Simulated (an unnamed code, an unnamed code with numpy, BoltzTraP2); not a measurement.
# Band extrema and thermoelectric coefficients of NaLiH2 (invented, CuAu-ordered zincblende type), part 2 of 3

Aim: where do the bands of NaLiH2 (invented, CuAu-ordered zincblende type) have their extrema, how heavy are electrons and holes, and what Seebeck coefficient follows?

unnamed code; DFT PBE, scalar-relativistic, plane waves, PAW.

So far. Step 6 (Bands over the whole zone): On this path the gap is indirect, 3.58 eV, with the valence top between M and Γ and the conduction bottom between Z and R. The least direct gap is 4.37 eV. Step 9 (Curvature at the band edges): The refined gap is 3.576 eV, 41 meV under the value on the ground-state mesh, which misses an extremum.

## (10) Boltzmann transport at constant relaxation time

Boltzmann transport with one relaxation time: doping only moves the chemical potential, and τ drops out of the Seebeck and Hall coefficients.

This step: DFT PBE, scalar-relativistic, plane waves, PAW (unnamed code with numpy post-processing).

Numbers from this step:

```yaml
hole_density_of_states_mass_at_300_k: 5.68 m_e, all valleys
electron_density_of_states_mass_at_300_k: 2.21 m_e, all valleys; rough where light
gap_used: 3.576 eV
```

Rigid bands, constant relaxation time; rows that the mesh does not resolve are left out; y agrees with x. Transport, by row, the first 40 of 48 rows:

```
T (K)  doping (cm^-3, + holes)  mu - E_VBM (eV)  S x (uV/K)  S z (uV/K)  sigma/tau x (1/(Ω m s))  sigma/tau z (1/(Ω m s))  kappa_e/tau x (W/(m K s))  kappa_e/tau z (W/(m K s))  S² sigma/tau x (W/(m K² s))  S² sigma/tau z (W/(m K² s))  R_H, B along z (cm³/C)  Lorenz number (1e-8 V²/K²)  conductivity mass (m_e)  minority/majority carriers  mean S with tau ~ 1/DOS (uV/K)
  300                 -1.00e21            3.752       -55.4       -52.8                  2.70e19                  3.32e19                    1.86e14                    2.29e14                      8.27e10                      9.26e10                -0.00535                         2.3                     0.97                    3.20e-64                           -39.2
  300                 -3.00e20            3.643      -119.5      -116.9                  7.97e18                  1.03e19                    4.88e13                    6.12e13                      1.14e11                      1.41e11                 -0.0185                        2.02                    0.966                    7.20e-62                           -98.2
  300                 -1.00e20            3.592      -199.3      -200.3                  2.69e18                  3.46e18                    1.51e13                    1.85e13                      1.07e11                      1.39e11                 -0.0558                        1.84                    0.957                    1.60e-60                          -174.1
  300                 -3.00e19            3.553      -296.9      -300.3                  8.17e17                  1.04e18                    4.39e12                    5.33e12                      7.20e10                      9.37e10                  -0.185                        1.76                    0.949                    2.30e-59                          -268.6
  300                 -1.00e19            3.522      -389.7      -393.9                  2.74e17                  3.46e17                    1.45e12                    1.75e12                      4.16e10                      5.37e10                  -0.556                        1.74                    0.946                    2.30e-58                          -360.2
  300                 -3.00e18             3.49      -492.8      -497.3                  8.23e16                  1.04e17                    4.34e11                    5.24e11                      2.00e10                      2.57e10                   -1.85                        1.73                    0.944                    2.60e-57                          -462.8
  300                 -1.00e18            3.462      -587.3      -591.9                  2.75e16                  3.46e16                    1.45e11                    1.74e11                       9.47e9                      1.21e10                   -5.55                        1.73                    0.944                    2.40e-56                          -557.2
  300                 -1.00e17            3.402      -785.6      -790.2                  2.75e15                  3.46e15                    1.45e10                    1.74e10                       1.70e9                       2.16e9                   -55.5                        1.73                    0.944                    2.40e-54                          -755.4
  300                  1.00e17           0.2102         920       921.3                  8.51e14                  3.40e15                     5.18e9                    1.65e10                       7.20e8                       2.88e9                      42                        1.76                     1.66                    2.40e-54                             874
  300                  1.00e18           0.1507       721.6       722.9                  8.51e15                  3.40e16                    5.19e10                    1.65e11                       4.43e9                      1.77e10                     4.2                        1.76                     1.66                    2.40e-56                           675.7
  300                  3.00e18           0.1222         627       628.3                  2.55e16                  1.02e17                    1.56e11                    4.95e11                      1.00e10                      4.02e10                     1.4                        1.76                     1.66                    2.60e-57                           581.1
  300                  1.00e19           0.0909       523.5       524.6                  8.50e16                  3.40e17                    5.19e11                    1.65e12                      2.33e10                      9.34e10                   0.419                        1.76                     1.66                    2.40e-58                           477.8
  300                  3.00e19            0.062       429.5       430.3                  2.55e17                  1.02e18                    1.56e12                    4.95e12                      4.70e10                      1.89e11                   0.139                        1.76                     1.66                    2.60e-59                           384.4
  300                  1.00e20           0.0292       328.1       327.6                  8.44e17                  3.40e18                    5.22e12                    1.65e13                      9.08e10                      3.65e11                  0.0411                        1.77                     1.66                    2.20e-60                           284.7
  300                  3.00e20           -0.004       239.6       235.6                  2.50e18                  1.02e19                    1.59e13                    4.98e13                      1.43e11                      5.66e11                  0.0132                        1.79                     1.67                    2.00e-61                           200.4
  300                  1.00e21          -0.0512       153.5       137.9                  8.20e18                  3.37e19                    5.62e13                    1.71e14                      1.93e11                      6.41e11                  0.0035                        1.89                     1.69                    9.70e-63                           120.1
  600                 -1.00e21            3.743      -105.6        -101                  2.70e19                  3.30e19                    3.54e14                    4.23e14                      3.01e11                      3.36e11                -0.00529                        2.17                    0.972                    3.70e-32                           -76.4
  600                 -3.00e20            3.618      -189.1      -184.8                  8.04e18                  1.01e19                    9.36e13                    1.14e14                      2.88e11                      3.46e11                 -0.0181                        1.91                    0.968                    1.40e-30                          -158.8
  600                 -1.00e20            3.543      -277.8      -274.4                  2.68e18                  3.40e18                    2.98e13                    3.60e13                      2.07e11                      2.56e11                 -0.0548                        1.82                    0.965                    1.70e-29                          -246.4
  600                 -3.00e19            3.475      -379.4      -376.5                  8.06e17                  1.02e18                    8.77e12                    1.06e13                      1.16e11                      1.45e11                  -0.183                        1.78                    0.963                    2.20e-28                          -347.4
  600                 -1.00e19            3.417      -473.5      -470.7                  2.69e17                  3.41e17                    2.91e12                    3.50e12                      6.03e10                      7.54e10                  -0.549                        1.77                    0.963                    2.00e-27                          -441.2
  600                 -3.00e18            3.354        -577      -574.3                  8.07e16                  1.02e17                    8.71e11                    1.05e12                      2.69e10                      3.37e10                   -1.83                        1.77                    0.962                    2.30e-26                          -544.7
  600                 -1.00e18            3.297      -671.6      -668.9                  2.69e16                  3.41e16                    2.90e11                    3.49e11                      1.21e10                      1.52e10                   -5.49                        1.76                    0.962                    2.00e-25                          -639.3
  600                 -1.00e17            3.178        -870      -867.3                  2.69e15                  3.41e15                    2.90e10                    3.49e10                       2.04e9                       2.56e9                   -54.9                        1.76                    0.962                    2.00e-23                          -837.7
  600                  1.00e17           0.4764        1031       988.6                  9.02e14                  3.06e15                    1.19e10                    2.49e10                       9.59e8                       2.99e9                    29.6                        1.67                     1.74                    2.00e-23                           962.3
  600                  1.00e18           0.3573       832.8       790.2                  9.02e15                  3.06e16                    1.19e11                    2.49e11                       6.26e9                      1.91e10                    2.96                        1.67                     1.74                    2.00e-25                           763.9
  600                  3.00e18           0.3005       738.2       695.5                  2.71e16                  9.18e16                    3.57e11                    7.46e11                      1.47e10                      4.44e10                   0.985                        1.67                     1.74                    2.30e-26                           669.2
  600                  1.00e19           0.2381       634.5       591.8                  9.02e16                  3.06e17                    1.19e12                    2.49e12                      3.63e10                      1.07e11                   0.295                        1.67                     1.74                    2.00e-27                           565.6
  600                  3.00e19           0.1809       540.1       497.2                  2.71e17                  9.17e17                    3.57e12                    7.46e12                      7.90e10                      2.27e11                  0.0982                        1.67                     1.74                    2.30e-28                           471.1
  600                  1.00e20           0.1175       437.1       393.6                  9.04e17                  3.05e18                    1.19e13                    2.49e13                      1.73e11                      4.73e11                  0.0292                        1.67                     1.74                    2.00e-29                           368.2
  600                  3.00e20           0.0572       344.6       299.4                  2.72e18                  9.08e18                    3.60e13                    7.52e13                      3.24e11                      8.14e11                  0.0095                        1.69                     1.75                    2.10e-30                           275.5
  600                  1.00e21          -0.0172       247.9       197.6                  9.27e18                  2.93e19                    1.22e14                    2.55e14                      5.70e11                      1.14e12                 0.00263                        1.74                     1.77                    1.50e-31                           177.5
  900                 -1.00e21            3.724      -147.2      -141.3                  2.72e19                  3.27e19                    5.23e14                    6.16e14                      5.89e11                      6.53e11                -0.00521                        2.12                    0.971                    2.60e-21                            -108
  900                 -3.00e20            3.578      -237.2      -231.4                  8.10e18                  9.97e18                    1.44e14                    1.71e14                      4.56e11                      5.34e11                 -0.0178                        1.95                    0.969                    5.70e-20                          -198.6
  900                 -1.00e20            3.478      -328.1      -322.5                  2.70e18                  3.34e18                    4.66e13                    5.51e13                      2.90e11                      3.48e11                 -0.0536                        1.89                    0.968                    6.30e-19                          -289.4
  900                 -3.00e19            3.379      -430.5      -425.1                  8.09e17                  1.00e18                    1.38e13                    1.63e13                      1.50e11                      1.81e11                  -0.179                        1.86                    0.967                    7.50e-18                          -391.7
  900                 -1.00e19            3.292      -524.8      -519.4                  2.70e17                  3.35e17                    4.59e12                    5.43e12                      7.43e10                      9.04e10                  -0.537                        1.86                    0.967                    6.90e-17                          -485.9
  900                 -3.00e18            3.199      -628.4        -623                  8.09e16                  1.00e17                    1.37e12                    1.63e12                      3.19e10                      3.90e10                   -1.79                        1.85                    0.967                    7.70e-16                          -589.5
  900                 -1.00e18            3.113        -723      -717.7                  2.70e16                  3.35e16                    4.58e11                    5.42e11                      1.41e10                      1.73e10                   -5.38                        1.85                    0.967                    6.90e-15                          -684.2
  900                 -1.00e17            2.934      -921.4      -916.1                  2.70e15                  3.35e15                    4.58e10                    5.42e10                       2.29e9                       2.81e9                   -53.8                        1.85                    0.967                    6.90e-13                          -882.6
```

Mean of the diagonal. Table of Seebeck coefficient by p-type doping:

```csv
p-type doping (cm^-3),300 K (μV/K),600 K (μV/K),900 K (μV/K)
1.0e17,920,1017,1065
1.0e18,722,819,866
3.0e18,627,724,772
1.0e19,524,620,668
3.0e19,430,526,573
1.0e20,328,423,470
3.0e20,238,330,376
1.0e21,148,231,274
```

Table of density of states by energy, zero at the valence-band maximum; read off at these points:

```csv
energy (eV),density of states (states/eV/cell)
-1.40,1.18
-1.20,1.37
-1.00,1.39
-0.80,2.20
-0.60,2.48
-0.40,2.70
-0.20,2.96
0.00,0.308
0.20,0
0.40,0
0.60,0
0.80,0
1.00,0
1.20,0
1.40,0
1.60,0
1.80,0
2.00,0
2.20,0
2.40,0
2.60,0
2.80,0
3.00,0
3.20,0
3.40,0
3.60,0.169
3.80,0.458
4.00,0.691
4.20,0.971
4.40,1.25
4.60,1.28
4.80,1.44
4.90,1.53
5.00,1.41
```

Settings: bands on 18×18×12 points, 2389 star functions (5 a point), sums on 99×99×70; no shift of the gap.

The thermal density-of-states mass of electrons, 2.2 mₑ, agrees with 2.2 mₑ from the curvature and the valley count.

Measured cost of this study's runs, whether or not they are used above (PBE, NaLiH2, 4 atoms), all on 2 threads of Arm Neoverse V2, shared host:

| program | run | k-mesh | cutoff | dense mesh | wall time |
| --- | --- | --- | --- | --- | --- |
| unnamed code | cell relaxation | 8×8×6 | 420 eV | – | 9.4 s |
| unnamed code | SCF, dense-mesh levels and bands, from a saved state | 8×8×6 | 420 eV | 18×18×12 | 9.2 s |
| BoltzTraP2 | BoltzTraP2 interpolation and integration | – | – | 18×18×12 | 5 s |

(Continued in part 3 of 3.)

[Launcher and loader lines and one remark on files are left out of these logs.]

[Logs are printed without paths, hosts, clocks, repeated set-up lines and the standing remarks that a program may print on its own settings, such as how far it seeks lower states.]

[Hosts, paths, dates, database ids (printed as entryN), source tags and the programs' standing remarks are cut or masked in the printed files.]
